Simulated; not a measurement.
# Ga2Se3 (alpha (ferroelectric) quintuple layer): the gap up the ladder of methods, part 2 of 2

Wanted: a ladder of band gaps for Ga2Se3 (alpha (ferroelectric) quintuple layer), from density functionals to G0W0.

Density functionals, hybrids and G0W0, plane waves, PAW. Known limits of the many-body steps: finite bands, screening cutoff and k mesh; no spin-orbit coupling in G0W0; d shells not analysed; screening cutoff under 40 eV in some runs; crude mesh.

So far. Step 5 (PBE0 on the 3×3×1 mesh): Over mesh and listed points the gap is 2.462 eV, from k = (0.150, 0.000, 0.000) to k = Γ. The least direct gap found is 2.720 eV, at k = Γ. On the 3×3×1 mesh alone the same run gives 2.645 eV, so that mesh misses an edge of PBE0: 2.645 − 2.462 = +0.183 eV. PBE0 against HSE06: 2.462 − 1.792 = +0.670 eV, with the same mesh, files and cutoff, and both edges at the same k points. The program's warnings for this run: metallic iterate; xc potential rough in thin density.

In doubt: masses and optical values from hybrid runs of this build are listed as unsure (step 7), which bears on the screening that GW takes from such a start.

## 7. G0W0@HSE06, 6×6×1 mesh, 253 empty bands, screening to 39 eV, PAW set soft_1 files

This step: G0W0 on HSE06, plane waves, PAW; PAW set soft_1.

Input file input.yaml:

```yaml
crystal:
  lattice:
    - [3.8423570834, 0.0, 0.0]
    - [-1.9211785417, 3.3275788446, 0.0]
    - [0.0, 0.0, 35.9]
  atoms:
    - { symbol: Se, position: [0.0, 0.0, 0.5884270315] }
    - { symbol: Ga, position: [0.3333333333, 0.6666666667, 0.556571838] }
    - { symbol: Se, position: [0.3333333333, 0.6666666667, 0.4908311595] }
    - { symbol: Ga, position: [0.6666666667, 0.3333333333, 0.4462090722] }
    - { symbol: Se, position: [0.0, 0.0, 0.4115729685] }
  periodic: [true, true, false]
kpoints:
  mp_grid: { grid: [6, 6, 1] }
hamiltonian:
  xc: hse06
  pseudopotentials: { kind: paw, paw: { folder: soft_1 } }
scf:
  occupations: { method: fixed }
gw:
  n_empty_bands: 253
  ecut_chi: 39.0
  qp_bands: [v2, c2]
  qp_kpoints: band_edges
  screening: { model: contour_deformation }
```

Launch:

```
dft run input.yaml --threads 4 --pin off --max-ram 17510MiB --backend cpu --events-out ev --progress --plain --runs-dir out
```

Numbers of over 12 decimals in the logs are rounded to 6 here.

What it wrote:

```text
[...]
Crystal: 5 atoms, lattice volume = 459.008 Å³
Basis set: ecut = 420 eV, 8927 PW (Γ)
Bands: 45, of which v1, the nominal top of the filled ones, is band 37 counted from 1 (36 counted from 0)
Symmetry: 6 space group operations
[...]
k-points: 7 of 36 (time reversal used)
[...]
1    38     -3.3415   -10.5106    -2.8383   -14.2058  0.7928    -2.4707    -2.4847  root
     1    39     -2.5482    -9.7246    -3.0963   -13.6016  0.7884    -1.7541    -1.7676  root
[...]
6    36     -8.1086   -17.0583     2.0520   -15.0333  0.7508    -8.0815    -8.0815  root
     6    37     -6.5546   -17.0485     2.0432   -15.0294  0.7626    -6.5306    -6.5306  root
     6    38     -3.2661    -8.5672    -2.9385   -12.1381  0.7931    -2.6266    -2.6337  root
     6    39     -2.6620    -9.9413    -3.0768   -13.8560  0.7874    -1.8081    -1.8240  root
[key lines of the parts left out:]
Free energy (F): -23981.425625 eV
Fermi energy:    -6.060099 eV
```

Run time: 12 min. Hardware: 4 threads of Arm Neoverse V1, shared host; peak memory 7.4 GiB.

This step gave:

| Property | Result |
| --- | --- |
| bands summed | 290 |
| plane waves in the screening matrix | 211 |
| G0W0 gap over the corrected points | 2.396 eV |
| k of the valence top | 0, 0.1667, 0 |
| k of the conduction bottom | 0, 0, 0 |
| starting gap on the mesh | 1.714 eV |
| Z at the valence top | 0.7762 |
| Z at the conduction bottom | 0.8034 |
| least direct G0W0 gap over the corrected points | 2.651 eV |

Over 5 of 7 irreducible mesh points the G0W0 gap is 2.396 eV, from k = (0.000, 0.167, 0.000) to k = Γ. The HSE06 gap of this run on the mesh is 1.714 eV. The two states that bound the G0W0 gap lie that far apart at the start, so the correction of the gap is 2.396 − 1.714 = +0.682 eV. G0W0@HSE06 against G0W0@PBE with 290 bands (a further run, in the table below): 2.396 − 1.932 = +0.464 eV, with the same mesh, files and cutoffs, and both edges at the same k points. The program's warnings for this run: metallic iterate.

## 8. Gap and time by level

Each gap is the least one over the points named; times are wall times on shared hosts, not benchmarks. A G0W0 time includes the run's own self-consistent start. Runs with listed points see these and the mesh alone, so an edge that moves elsewhere is missed. Rows marked * are further runs, not shown as steps, whose inputs differ from the G0W0 step on the same start in the columns given; solver thresholds can differ too.

```
     level   mesh       files, cutoff  bands summed, screening                          points  gap (eV)            valence top  conduction bottom  least direct gap (eV)     time
       PBE  6×6×1  soft_1 PAW, 420 eV                        -                   mesh and path     0.928  (0.150, 0.000, 0.000)                  Γ                  1.124     11 s
   PBE+SOC  9×9×1  soft_1 PAW, 420 eV                        -                   mesh and path     0.925  (0.150, 0.000, 0.000)                  Γ                  0.997  2.1 min
     HSE06  3×3×1  soft_1 PAW, 420 eV                        -          mesh and listed points     1.792  (0.150, 0.000, 0.000)                  Γ                  2.030     90 s
      PBE0  3×3×1  soft_1 PAW, 420 eV                        -          mesh and listed points     2.462  (0.150, 0.000, 0.000)                  Γ                  2.720     88 s
 G0W0@PBE*  6×6×1  soft_1 PAW, 420 eV             126, 19.5 eV  5 of 7 irreducible mesh points     1.957  (0.000, 0.167, 0.000)                  Γ                  2.185     50 s
 G0W0@PBE*  6×6×1  soft_1 PAW, 420 eV               290, 39 eV  5 of 7 irreducible mesh points     1.932  (0.000, 0.167, 0.000)                  Γ                  2.157  2.5 min
  G0W0@PBE  6×6×1  soft_1 PAW, 420 eV               583, 65 eV  5 of 7 irreducible mesh points     1.983  (0.000, 0.167, 0.000)                  Γ                  2.200   11 min
 G0W0@PBE*  3×3×1  soft_1 PAW, 420 eV               290, 39 eV   all 3 irreducible mesh points     1.693  (0.000, 0.333, 0.000)                  Γ                  1.745     39 s
G0W0@HSE06  6×6×1  soft_1 PAW, 420 eV               290, 39 eV  5 of 7 irreducible mesh points     2.396  (0.000, 0.167, 0.000)                  Γ                  2.651   12 min
```

## 9. Summary of results

```
PBE, over mesh and path                                          : 0.928 eV
PBE+SOC, over mesh and path                                      : 0.925 eV
HSE06, over mesh and listed points                               : 1.792 eV
PBE0, over mesh and listed points                                : 2.462 eV
G0W0@PBE (583 bands, 6×6×1), over 5 of 7 irreducible mesh points : 1.983 eV
G0W0@HSE06, over 5 of 7 irreducible mesh points                  : 2.396 eV
known limits                                                     : finite bands, screening cutoff and k mesh; no spin-orbit coupling in G0W0; d shells not analysed; screening cutoff under 40 eV in some runs; crude mesh
```

What this shows: The rows run from 0.925 eV (PBE+SOC) to 2.462 eV (PBE0). They differ in mesh, bands and screening cutoff of G0W0 and the points over which the gap was sought as well as in level, so only pairs that share these are like for like. PBE0 against HSE06: 2.462 − 1.792 = +0.670 eV, with the same mesh, files and cutoff, and both edges at the same k points. G0W0@HSE06 against G0W0@PBE with 290 bands: 2.396 − 1.932 = +0.464 eV, with the same mesh, files and cutoffs, and both edges at the same k points. G0W0@PBE (583 bands, 6×6×1) moves the gap of its own start on the mesh by 1.983 − 0.929 = +1.054 eV, between the same two levels. Over mesh and path, PBE puts the valence top at k = (0.150, 0.000, 0.000), which is no corrected point. The start's gap on the mesh of the G0W0 run, 0.929 eV, is no wider than the 0.928 eV found there, so it is not shown that this mesh misses an edge. Levels at other points were not corrected, so a lower G0W0 gap elsewhere in the zone is not ruled out. G0W0@HSE06 moves the gap of its own start on the mesh by 2.396 − 1.714 = +0.682 eV, between the same two levels. Over mesh and listed points, HSE06 puts the valence top at k = (0.150, 0.000, 0.000), which is no corrected point. The start's gap on the mesh of the G0W0 run, 1.714 eV, is no wider than the 1.792 eV found there (the runs differ in mesh (3×3×1 and 6×6×1)), so it is not shown that this mesh misses an edge. Levels at other points were not corrected, so a lower G0W0 gap elsewhere in the zone is not ruled out. What spin-orbit coupling does to the G0W0 levels was not computed, so no sum with the G0W0 gap is formed. For G0W0@PBE: from 126 bands and 19.5 eV to 583 bands and 65 eV the gap moves by 1.983 − 1.957 = +0.026 eV (rung by rung 1.957, 1.932, 1.983 eV); bands and screening cutoff rise together, so their parts are not told apart. The gap turns back along the series (1.957, 1.932, 1.983 eV), so no line is drawn and the limit is not known. The other G0W0 rows are shown at one basis each (290 bands), so their distance from the limit is not known here. With the 3×3×1 mesh in place of the 6×6×1 mesh and all else as in the G0W0@PBE row with 290 bands, the gap differs by 1.693 − 1.932 = −0.239 eV, and that of the start by 1.076 − 0.929 = +0.147 eV; an edge lies at another k point, so this need not be the shift of one pair of states. For G0W0@HSE06: the program's warnings for this run: metallic iterate. The G0W0 runs are scalar-relativistic. One-shot GW is known to converge slowly in bands for compounds with shallow d shells. The cell holds Ga; the filling of the d shell and its place against the gap were not analysed here. G0W0 is shown with one set of atomic data (soft_1 PAW), so the error from the files is not known here. A screening cutoff under 40 eV is crude: G0W0@HSE06 with 290 bands at 39 eV, G0W0@PBE with 126 bands at 19.5 eV and G0W0@PBE with 290 bands at 39 eV. The 3×3×1 mesh is crude for this cell: the images of its supercell lie only 12 Å apart. Failed or unusable runs of this series, left out of the table: G0W0@PBE (6×6×1 mesh, soft_1 PAW files, 420 eV, 1003 empty bands) reached its time limit after 25 min.

[Paths, hosts, dates, memory and timing lines, banners, echoed tables and standing remarks are left out of the program output.]

[Logs are printed without paths, hosts, clocks, repeated set-up lines and the standing remarks that a program may print on its own settings, such as how far it seeks lower states.]

[Runs of the session that timed out or met a known fault of the program may be left out.]

[Cells called generated may have been cut or substituted from an entry of the Crystallography Open Database or the Materials Project.]

[Hosts, paths, dates, database ids (printed as entryN), source tags and the programs' standing remarks are cut or masked in the printed files.]
